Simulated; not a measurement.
## Simulated STM of Ru(0001)-(2x2)-Cl, hcp site

Aim: Tersoff-Hamann images and vacuum spectra of Ru(0001)-(2x2)-Cl, hcp site.

Main program and level: unnamed code; plane-wave DFT, r2SCAN, built-in PAW, in the first sound run; inputs show where later runs differ.

## Step 1: Starting point

The cell holds 17 atoms: 16 Ru and 1 Cl. Cell: a = 5.400 Å, b = 5.400 Å, c = 25.407 Å, α = 90.0°, β = 90.0°, γ = 60.0°. Vacuum lies along c.

## Step 2: Relaxing the slab

The structure is relaxed first, because levels and dipoles at a surface follow the positions of the outer atoms.

input.yaml reads:

```yaml
crystal:
  lattice:
    - [5.4, 0.0, 0.0]
    - [2.7, 4.6765371804, 0.0]
    - [0.0, 0.0, 25.4067863024]
  atoms:
    - { symbol: Ru, position: [0.33333333, 0.33333333, 0.3345562835] }
    - { symbol: Ru, position: [0.33333333, 0.83333333, 0.3345562835] }
    - { symbol: Ru, position: [0.83333333, 0.33333333, 0.3345562835] }
    - { symbol: Ru, position: [0.83333333, 0.83333333, 0.3345562835] }
    - { symbol: Ru, position: [0.0, 0.0, 0.4187227725] }
    - { symbol: Ru, position: [0.0, 0.5, 0.4187227725] }
    - { symbol: Ru, position: [0.5, 0.0, 0.4187227725] }
    - { symbol: Ru, position: [0.5, 0.5, 0.4187227725] }
    - { symbol: Ru, position: [0.33333333, 0.33333333, 0.5028892615] }
    - { symbol: Ru, position: [0.33333333, 0.83333333, 0.5028892615] }
    - { symbol: Ru, position: [0.83333333, 0.33333333, 0.5028892615] }
    - { symbol: Ru, position: [0.83333333, 0.83333333, 0.5028892615] }
    - { symbol: Ru, position: [0.0, 0.0, 0.5870557505] }
    - { symbol: Ru, position: [0.0, 0.5, 0.5870557505] }
    - { symbol: Ru, position: [0.5, 0.0, 0.5870557505] }
    - { symbol: Ru, position: [0.5, 0.5, 0.5870557505] }
    - { symbol: Cl, position: [0.3333333333, 0.3333333333, 0.6654437165] }
kpoints:
  mp_grid: { grid: [6, 6, 1] }
hamiltonian:
  xc: r2scan
scf:
  occupations: { method: fermi_dirac, width: 0.1 }
  convergence: { dr2_threshold: 1.0e-08 }
efield:
  axis: 3
  dipole_correction: true
  ramp_position: 0.97
  ramp_width: 0.06
relax:
  f_tol: 0.015
  max_steps: 90
  constraints: [{ sites: [0, 1, 2, 3, 4, 5, 6, 7] }]
output:
  write_potential: true
  write_density: true
  volumetric_format: npy
```

On the command line:

```bash
$ dft run input.yaml --threads 4 --pin off --max-ram 12288MiB --backend cpu --events-out ev --progress --plain --runs-dir out
```

Numbers of over 12 decimals in the logs are rounded to 6 here.

What it wrote:

```text
Engine: dft, aarch64-unknown-linux-gnu
Pseudopotentials: kind: paw
Pseudopotential: Ru, paw, valence charge 16, recommended cutoff 500 eV (meta_gga), Ru.paw
Pseudopotential: Cl, paw, valence charge 7, recommended cutoff 500 eV (meta_gga), Cl.paw
Functional definition: r2SCAN
  parameter k0 = 0.174
  parameter k1 = 0.065
  parameter a1 = 4.9479
  exchange = r2scan_x(k0 = k0, k1 = k1, a1 = a1)
  correlation = r2scan_c
Crystal: 17 atoms, lattice volume = 641.605 Å³
Basis set: ecut = 500 eV, 16197 PW (Γ), exchange–correlation on 160×160×768 points (64 copies of the dense FFT grid, shifted against one another)
Bands: 158, of which v1, the nominal top of the filled ones, is band 132 counted from 1 (131 counted from 0)
Symmetry: 6 space group operations
Space group: P3m1 (ITA 156), of the structure as read, at distance tolerance 8.6e-5 Å
k-points: 7 of 36 (time reversal used)
Non-local potential: Ru, projectors of the file, l = 0: 3, l = 1: 2, l = 2: 2, l = 3: 1
Non-local potential: Cl, projectors of the file, l = 0: 2, l = 1: 2, l = 2: 2
PAW form: soft (Blöchl's): semilocal exchange-correlation on the pseudo side does not see the compensation charge
PAW frozen core: Ru, regenerated for the run's functional (the file was generated under x = pbe(κ = 0.804, μ = 0.219515), c = pbe(β = 0.066725))
PAW frozen core: Cl, regenerated for the run's functional (the file was generated under x = pbe(κ = 0.804, μ = 0.219515), c = pbe(β = 0.066725))
PAW one-centre angular grid: Ru, 590 points (default); XC on 160 Gauss nodes
PAW one-centre angular grid: Cl, 302 points (default); XC on 160 Gauss nodes
Initial density: superposition of atomic densities (neutral atoms: chi_scale 0, normalization atom), corrected by the library's trained network
Initial wavefunctions: pseudopotential atomic-orbital guess
Functional: x = r2scan, c = r2scan; τ floored in thin density (d = 2e-4 eV/Å³)
SCF iter   1: F=—  HF=-95328.266209 eV  |F-HF|=—  |Δ(HF+E_count)|=         —  Δρ=1.21e-2  dr2=3.56e0  dr2_τ=1.93e-1  ethr=1.77e-3  p=0.059 e·Å  D=1.67e-2 V/Å  ΔV_dip=-0.42 eV  dr2_dipole=1.78e-2  V_vac-E_F(+/−)=4.42/4.85 eV  ⟨swp⟩=8.1  Hψ=4640  notcnv=0
efield: sawtooth ramp at fractional position 0.9700 (set: `efield.ramp_position`, or a place that a band, a saddle search or an elastic batch's reference lends), width 0.0600; the density the first Hamiltonian is built on has a dipole p = 0.059 e·Å; the dipole correction subtracts the counter field D = 1.67e-2 V/Å, which shifts the + side's vacuum level by -0.42 eV against the − side's; the planar-averaged density in the ramp window peaks in size at 5.9e-6 e/Å³
preconditioner: auto → LDOS  [metal: Δε(μ)=0.022 eV  Ē_g=4.903 eV  σ=0.100 eV  W_gap=0.06  n_scr=126 (ndim 8)  ℏωp=17.0 eV  f_vac=0.581  D(μ)=17.19/eV (n_scr^D=106)  β→1.0]
SCF iter   2: F=—  HF=-95328.376632 eV  |F-HF|=—  |Δ(HF+E_count)|=   1.10e-1  Δρ=4.61e-3  dr2=3.11e-1  dr2_τ=7.67e-2  ethr=1.36e-3  p=-0.006 e·Å  D=-1.79e-3 V/Å  ΔV_dip=0.05 eV  dr2_dipole=8.29e-3  V_vac-E_F(+/−)=5.05/5.00 eV  ⟨swp⟩=2.0  Hψ=1395  notcnv=0  defer=1
SCF iter   3: F=—  HF=-95328.364338 eV  |F-HF|=—  |Δ(HF+E_count)|=   1.23e-2  Δρ=9.31e-4  dr2=7.98e-3  dr2_τ=7.18e-4  ethr=1.18e-4  p=0.012 e·Å  D=3.51e-3 V/Å  ΔV_dip=-0.09 eV  dr2_dipole=5.63e-5  V_vac-E_F(+/−)=4.96/5.05 eV  ⟨swp⟩=2.0  Hψ=1752  notcnv=0  defer=1
SCF iter   4: F=—  HF=-95328.364741 eV  |F-HF|=—  |Δ(HF+E_count)|=   4.03e-4  Δρ=3.31e-4  dr2=1.17e-3  dr2_τ=7.79e-5  ethr=3.04e-6  p=0.007 e·Å  D=2.04e-3 V/Å  ΔV_dip=-0.05 eV  dr2_dipole=8.18e-5  V_vac-E_F(+/−)=4.99/5.04 eV  ⟨swp⟩=3.6  Hψ=2555  notcnv=0  defer=1
SCF iter   5: F=—  HF=-95328.364853 eV  |F-HF|=—  |Δ(HF+E_count)|=   1.12e-4  Δρ=1.32e-4  dr2=1.67e-4  dr2_τ=1.12e-5  ethr=4.44e-7  p=0.009 e·Å  D=2.48e-3 V/Å  ΔV_dip=-0.06 eV  dr2_dipole=3.71e-6  V_vac-E_F(+/−)=4.99/5.05 eV  ⟨swp⟩=2.0  Hψ=1580  notcnv=0  defer=1
SCF iter   6: F=—  HF=-95328.364854 eV  |F-HF|=—  |Δ(HF+E_count)|=   1.58e-6  Δρ=5.03e-5  dr2=3.84e-5  dr2_τ=1.81e-6  ethr=6.37e-8  p=0.009 e·Å  D=2.59e-3 V/Å  ΔV_dip=-0.07 eV  dr2_dipole=3.63e-6  V_vac-E_F(+/−)=4.99/5.05 eV  ⟨swp⟩=3.4  Hψ=2197  notcnv=0  defer=1
SCF iter   7: F=—  HF=-95328.364856 eV  |F-HF|=—  |Δ(HF+E_count)|=   1.51e-6  Δρ=1.55e-5  dr2=3.15e-6  dr2_τ=2.35e-7  ethr=1.46e-8  p=0.009 e·Å  D=2.63e-3 V/Å  ΔV_dip=-0.07 eV  dr2_dipole=5.77e-7  V_vac-E_F(+/−)=4.99/5.05 eV  ⟨swp⟩=2.0  Hψ=1572  notcnv=0  defer=1
SCF iter   8: F=—  HF=-95328.365883 eV  |F-HF|=—  |Δ(HF+E_count)|=   1.03e-3  Δρ=6.85e-6  dr2=4.05e-7  dr2_τ=2.65e-8  ethr=1.20e-9  p=0.009 e·Å  D=2.67e-3 V/Å  ΔV_dip=-0.07 eV  dr2_dipole=5.57e-11  V_vac-E_F(+/−)=4.99/5.06 eV  ⟨swp⟩=2.4  Hψ=1715  notcnv=0  defer=1
SCF iter   9: F=—  HF=-95328.365884 eV  |F-HF|=—  |Δ(HF+E_count)|=   1.78e-7  Δρ=2.84e-6  dr2=1.72e-7  dr2_τ=5.56e-9  ethr=1.54e-10  p=0.009 e·Å  D=2.68e-3 V/Å  ΔV_dip=-0.07 eV  dr2_dipole=1.43e-8  V_vac-E_F(+/−)=4.99/5.06 eV  ⟨swp⟩=3.0  Hψ=2049  notcnv=0  defer=1
SCF iter  10: F=—  HF=-95328.365884 eV  |F-HF|=—  |Δ(HF+E_count)|=   2.33e-8  Δρ=1.43e-6  dr2=3.75e-8  dr2_τ=7.57e-10  ethr=6.54e-11  p=0.010 e·Å  D=2.68e-3 V/Å  ΔV_dip=-0.07 eV  dr2_dipole=5.35e-9  V_vac-E_F(+/−)=4.99/5.06 eV  ⟨swp⟩=2.0  Hψ=1575  notcnv=0  defer=1
SCF iter  11: F=-95328.365884 eV  HF=-95328.365884 eV  |F-HF|=4.80e-10  |Δ(HF+E_count)|=   2.03e-8  Δρ=5.26e-7  dr2=5.67e-9  dr2_τ=2.23e-10  ethr=3.80e-12  p=0.010 e·Å  D=2.68e-3 V/Å  ΔV_dip=-0.07 eV  dr2_dipole=8.35e-10  V_vac-E_F(+/−)=4.99/5.06 eV  ⟨swp⟩=10.4  Hψ=7993  notcnv=0
SCF 1 converged in 11 iterations: F = -95328.365884 eV  dr2 = 5.67e-9
  greatest PAW one-centre occupation: 0.997 electrons in one spin orbital (limit 2), on the Ru atom at site 12 (counted from 0), in its partial waves of l = 1
relax step   1: F+E_penalty+E_count = -95328.36588370 eV  Δ(F+E_penalty+E_count) = +0.000e0 eV  max|allowed force component| = 1.421e0 eV/Å  Δτ_max = 0.0000 Å  (11 SCF iters, accepted)
Initial density: handed on by an earlier stage of this run
Initial wavefunctions: those handed on with the density
SCF iter   1: F=—  HF=-95326.972025 eV  |F-HF|=—  |Δ(HF+E_count)|=         —  Δρ=1.43e-2  dr2=9.69e0  dr2_τ=9.37e0  ethr=3.10e-3  p=0.010 e·Å  D=2.68e-3 V/Å  ΔV_dip=-0.07 eV  dr2_dipole=3.05e0  V_vac-E_F(+/−)=4.94/5.00 eV  ⟨swp⟩=4.1  Hψ=2617  notcnv=0  defer=1
[...]
SCF iter   5: F=—  HF=-95328.560705 eV  |F-HF|=—  |Δ(HF+E_count)|=   9.80e-8  Δρ=4.45e-6  dr2=2.33e-7  dr2_τ=2.40e-8  ethr=5.40e-10  p=0.022 e·Å  D=6.14e-3 V/Å  ΔV_dip=-0.16 eV  dr2_dipole=3.41e-10  V_vac-E_F(+/−)=4.88/5.04 eV  ⟨swp⟩=2.6  Hψ=1809  notcnv=0  defer=1
SCF iter   6: F=—  HF=-95328.560705 eV  |F-HF|=—  |Δ(HF+E_count)|=   1.26e-8  Δρ=1.43e-6  dr2=2.62e-8  dr2_τ=2.33e-9  ethr=8.86e-11  p=0.022 e·Å  D=6.14e-3 V/Å  ΔV_dip=-0.16 eV  dr2_dipole=3.18e-10  V_vac-E_F(+/−)=4.88/5.04 eV  ⟨swp⟩=2.6  Hψ=1836  notcnv=0  defer=1
SCF iter   7: F=-95328.560705 eV  HF=-95328.560705 eV  |F-HF|=6.36e-9  |Δ(HF+E_count)|=   9.12e-9  Δρ=5.16e-7  dr2=2.82e-9  dr2_τ=1.51e-10  ethr=3.80e-12  p=0.022 e·Å  D=6.14e-3 V/Å  ΔV_dip=-0.16 eV  dr2_dipole=1.17e-10  V_vac-E_F(+/−)=4.88/5.04 eV  ⟨swp⟩=10.9  Hψ=8299  notcnv=0
SCF 5 converged in 7 iterations: F = -95328.560705 eV  dr2 = 2.82e-9
relax step   5: F+E_penalty+E_count = -95328.56070452 eV  Δ(F+E_penalty+E_count) = -1.656e-4 eV  max|allowed force component| = 9.854e-3 eV/Å  Δτ_max = 0.0030 Å  (7 SCF iters, accepted)
NSCF: frozen V_eff on 7 k-points
the band table was solved once a step of the walk had ended and its energy, with any forces and stress, was formed, with the checks that follow a solve (4289 applications of the Hamiltonian). They found nothing against the state; the energy, forces and stress were not computed again (output.eigenvalues in the input reference)
iter 1 solved again at ethr=1.08e-12 eV; its pass at ethr=3.10e-3 eV (dr2=2.84e-9 eV) is discarded
SCF iter   1: F=—  HF=-95328.560705 eV  |F-HF|=—  |Δ(HF+E_count)|=         —  Δρ=5.16e-7  dr2=2.82e-9  dr2_τ=1.51e-10  ethr=1.08e-12  p=0.022 e·Å  D=6.14e-3 V/Å  ΔV_dip=-0.16 eV  dr2_dipole=1.17e-10  V_vac-E_F(+/−)=4.88/5.04 eV  ⟨swp⟩=2.0  Hψ=4301  notcnv=0
efield: sawtooth ramp at fractional position 0.9700 (kept from the solve that this one continues, or follows in the run), width 0.0600; the density the first Hamiltonian is built on has a dipole p = 0.022 e·Å; the dipole correction subtracts the counter field D = 6.14e-3 V/Å, which shifts the + side's vacuum level by -0.16 eV against the − side's; the planar-averaged density in the ramp window peaks in size at 8.0e-6 e/Å³
preconditioner: auto → LDOS  [metal: Δε(μ)=0.018 eV  Ē_g=4.976 eV  σ=0.100 eV  W_gap=0.04  n_scr=126 (ndim 8)  ℏωp=17.0 eV  f_vac=0.585  D(μ)=17.89/eV (n_scr^D=108)  β→1.0]
SCF iter   2: F=-95328.560705 eV  HF=-95328.560705 eV  |F-HF|=2.10e-9  |Δ(HF+E_count)|=   5.94e-9  Δρ=2.17e-7  dr2=6.26e-10  dr2_τ=4.51e-11  ethr=1.07e-12  p=0.022 e·Å  D=6.14e-3 V/Å  ΔV_dip=-0.16 eV  dr2_dipole=2.86e-14  V_vac-E_F(+/−)=4.88/5.04 eV  ⟨swp⟩=9.3  Hψ=7040  notcnv=0
SCF 6 converged in 2 iterations: F = -95328.560705 eV  dr2 = 6.26e-10
NSCF: frozen V_eff on 7 k-points
the band table was solved once a step of the walk had ended and its energy, with any forces and stress, was formed, with the checks that follow a solve (4206 applications of the Hamiltonian). They found nothing against the state; the energy, forces and stress were not computed again (output.eigenvalues in the input reference)
WARN: The output density's exchange-correlation potential varies sharply where the density is thin. Do not read a vacuum level from v_tot or v_xc, or from such a field of the output density. On a cell that repeats whose density bears no net charge and no dipole along the vacuum's axis use v_es (v_loc + v_h of the components); under efield.dipole_correction with no amplitude use v_es + v_field, which holds any externa [...]
SCF converged after 2 iterations
Free energy (F): -95328.560705 eV
Harris-Foulkes:  -95328.560705 eV  (|F-HF|=2.10e-9)
Internal energy: -95327.982049 eV  (E = F + TS)
E sigma→0 (E₀):  -95328.271377 eV
Entropy (-TS):   -0.578656 eV (-34.039 meV/atom)
Fermi energy:    5.047959 eV
Dipole field:    D = 0.006138 V/Å  (p = 0.021765 e·Å, saw-weighted, corrected)
Work function:   Φ+ = 4.8796 eV   Φ− = 5.0356 eV
Levels:          The Fermi level and band energies are counted from a zero that moves with the ramp; work functions are not
--- Per-component energies (eV) ---
  E_band       = -5800.680765
  E_kinetic    = 8378.117468
  E_local      = -478026.642674  (includes V_loc(G=0)·N_el)
  E_nonlocal   = 5524.039577
  E_hartree    = 233029.384196
  E_xc         = -3040.245420
  E_vxc        = -4388.604495  (∫ρ·V_xc dr)
  E_paw        = -56332.244645  (= ΣΔE_a)
  E_vpaw       = -3655.164649  (= ΣTr[D̂ρ^β])
  E_aug_tail   = 0.001593  (compensation charges beyond the density's cutoff)
  E_vtau       = 307.382831  (kinetic-family band-sum trace: ∫τ·v_τ [+ j·A + Jᵃ·Aᵃ] dr)
  E_efield     = 0.000067  (sawtooth field / dipole correction)
  E_vefield    = 1.426527  (∫n·V_field dr)
  E_ewald      = 195144.719487
  E_core_change = -5.111696  (= ΣΔE_core)
  E_smearing   = -0.578656  (= −TS)
  E_closure    = -0.000000  (closes the sum)
  Σ components = -95328.560705   (vs F -95328.560705, Δ=0.00e0)
--- Forces (eV/Å), atoms counted from 1 ---
  atom   1  Ru    -0.00000000     0.00000000     0.59832288
  atom   2  Ru    -0.02433316     0.01404876     0.79867309
  atom   3  Ru     0.00000000    -0.02809752     0.79867309
  atom   4  Ru     0.02433316     0.01404876     0.79867309
  atom   5  Ru     0.00000000    -0.00000000    -1.05669212
  atom   6  Ru    -0.01314013     0.00758646    -0.64445451
  atom   7  Ru    -0.00000000    -0.01517291    -0.64445451
  atom   8  Ru     0.01314013     0.00758646    -0.64445451
  atom   9  Ru     0.00000000     0.00000000     0.00985704
  atom  10  Ru    -0.00734485     0.00424055    -0.00547093
  atom  11  Ru     0.00000000    -0.00848110    -0.00547093
  atom  12  Ru     0.00734485     0.00424055    -0.00547093
  atom  13  Ru     0.00000000     0.00000000    -0.00196089
  atom  14  Ru     0.00374676    -0.00216320     0.00337335
  atom  15  Ru     0.00000000     0.00432639     0.00337335
  atom  16  Ru    -0.00374676    -0.00216320     0.00337335
  atom  17  Cl    -0.00000000     0.00000000    -0.00587852
  max |Σ_I F_I| component: 1.14e-5 eV/Å
--- Band table (eV; the first three rows and the last of 7) ---
  k-point 0: bands = [... 128 lower, 5.1755, 5.7995, 6.0177, 6.0177, 6.1640, 6.2506, 6.2506, 6.3324, ... 22 higher]
  k-point 1: bands = [... 128 lower, 5.0941, 5.3090, 5.5530, 5.5978, 5.8553, 6.0112, 6.0551, 6.0969, ... 22 higher]
  k-point 2: bands = [... 128 lower, 4.6787, 4.6977, 4.6999, 4.9978, 5.2571, 5.3040, 5.4513, 5.4791, ... 22 higher]
  k-point 6: bands = [... 128 lower, 4.5578, 4.5750, 4.6084, 5.0652, 5.1123, 5.1631, 5.1729, 5.2349, ... 22 higher]
--- Relaxed structure (5 steps of the walk, 5 accepted, 0 SCFs on fresh bases) ---
  F+E_penalty+E_count = -95328.56070452 eV   max|allowed force component| = 9.854e-3 eV/Å
  atoms:
    - { symbol: Ru, position: [0.333333, 0.333333, 0.3345562835] }
    - { symbol: Ru, position: [0.333333, 0.833333, 0.3345562835] }
    - { symbol: Ru, position: [0.833333, 0.333333, 0.3345562835] }
    - { symbol: Ru, position: [0.833333, 0.833333, 0.3345562835] }
    - { symbol: Ru, position: [7.619177786223648e-18, 7.619177786223647e-18, 0.418723] }
    - { symbol: Ru, position: [2.7755575615628914e-17, 0.500000, 0.418723] }
    - { symbol: Ru, position: [0.5, 7.619177786223647e-18, 0.418723] }
    - { symbol: Ru, position: [0.5, 0.500000, 0.418723] }
    - { symbol: Ru, position: [0.333333, 0.333333, 0.501948] }
    - { symbol: Ru, position: [0.335259, 0.832371, 0.503003] }
    - { symbol: Ru, position: [0.832371, 0.335259, 0.503003] }
    - { symbol: Ru, position: [0.832371, 0.832371, 0.503003] }
    - { symbol: Ru, position: [8.112410011076926e-18, 6.6327133365170936e-18, 0.582149] }
    - { symbol: Ru, position: [0.0044989, 0.497751, 0.583910] }
    - { symbol: Ru, position: [0.497751, 0.0044989, 0.583910] }
    - { symbol: Ru, position: [0.497751, 0.497751, 0.583910] }
    - { symbol: Cl, position: [0.333333, 0.333333, 0.660968] }
```

Wall time 4.2 min (4 threads of Arm Neoverse V1, shared host); peak memory 3.8 GiB.

This run has no spin polarisation although its electron count is odd.

Relaxation path:

| step | energy less that of the first step (eV) | largest force component (eV/Å) |
| --- | --- | --- |
| 1 | 0.0000 | 1.4209 |
| 2 | -0.1454 | 1.1449 |
| 3 | -0.1932 | 0.1048 |
| 4 | -0.1947 | 0.0369 |
| 5 | -0.1948 | 0.0099 |

The run keeps the 6 symmetry operations that it works with, so distortions that break them were not tested.

The atoms that moved most (Å):

| atom | dx | dy | dz | length |
| --- | --- | --- | --- | --- |
| Ru13 | 0.000 | 0.000 | -0.125 | 0.125 |
| Cl17 | 0.000 | 0.000 | -0.114 | 0.114 |
| Ru14 | 0.018 | -0.011 | -0.080 | 0.083 |
| Ru15 | 0.000 | 0.021 | -0.080 | 0.083 |
| Ru16 | -0.018 | -0.011 | -0.080 | 0.083 |
| Ru9 | 0.000 | 0.000 | -0.024 | 0.024 |
| Ru10 | 0.008 | -0.005 | 0.003 | 0.009 |
| Ru11 | 0.000 | 0.009 | 0.003 | 0.009 |

Final coordinates:

```cif
data_structure
_symmetry_space_group_name_H-M 'P 1'
_symmetry_Int_Tables_number 1
_cell_length_a 5.4000
_cell_length_b 5.4000
_cell_length_c 25.4068
_cell_angle_alpha 90.000
_cell_angle_beta 90.000
_cell_angle_gamma 60.000
_cell_volume 641.61
loop_
_atom_site_label
_atom_site_type_symbol
_atom_site_fract_x
_atom_site_fract_y
_atom_site_fract_z
_atom_site_occupancy
Ru1 Ru 0.33333 0.33333 0.33456 1
Ru2 Ru 0.33333 0.83333 0.33456 1
Ru3 Ru 0.83333 0.33333 0.33456 1
Ru4 Ru 0.83333 0.83333 0.33456 1
Ru5 Ru 0.00000 0.00000 0.41872 1
Ru6 Ru 0.00000 0.50000 0.41872 1
Ru7 Ru 0.50000 0.00000 0.41872 1
Ru8 Ru 0.50000 0.50000 0.41872 1
Ru9 Ru 0.33333 0.33333 0.50195 1
Ru10 Ru 0.33526 0.83237 0.50300 1
Ru11 Ru 0.83237 0.33526 0.50300 1
Ru12 Ru 0.83237 0.83237 0.50300 1
Ru13 Ru 0.00000 0.00000 0.58215 1
Ru14 Ru 0.00450 0.49775 0.58391 1
Ru15 Ru 0.49775 0.00450 0.58391 1
Ru16 Ru 0.49775 0.49775 0.58391 1
Cl17 Cl 0.33333 0.33333 0.66097 1
```

Numbers from this step:

- energy at zero smearing: -95328.2714 eV
- work function, upper face: 4.880 eV
- work function, lower face: 5.036 eV
- dipole along the normal: 0.02177 e·Å
- step between the vacuum levels: -0.1560 eV

The relaxation took 5 steps and lowered the energy by 0.19 eV; the largest force on the free atoms ends at 0.0099 eV/Å.

The work function of the upper face is 4.88 eV.

(Part 1 of 3 ends here.)

[Logs are printed without paths, hosts, clocks, repeated set-up lines and the standing remarks that a program may print on its own settings, such as how far it seeks lower states.]

[Hosts, paths, dates, database ids (printed as entryN), source tags and the programs' standing remarks are cut or masked in the printed files.]
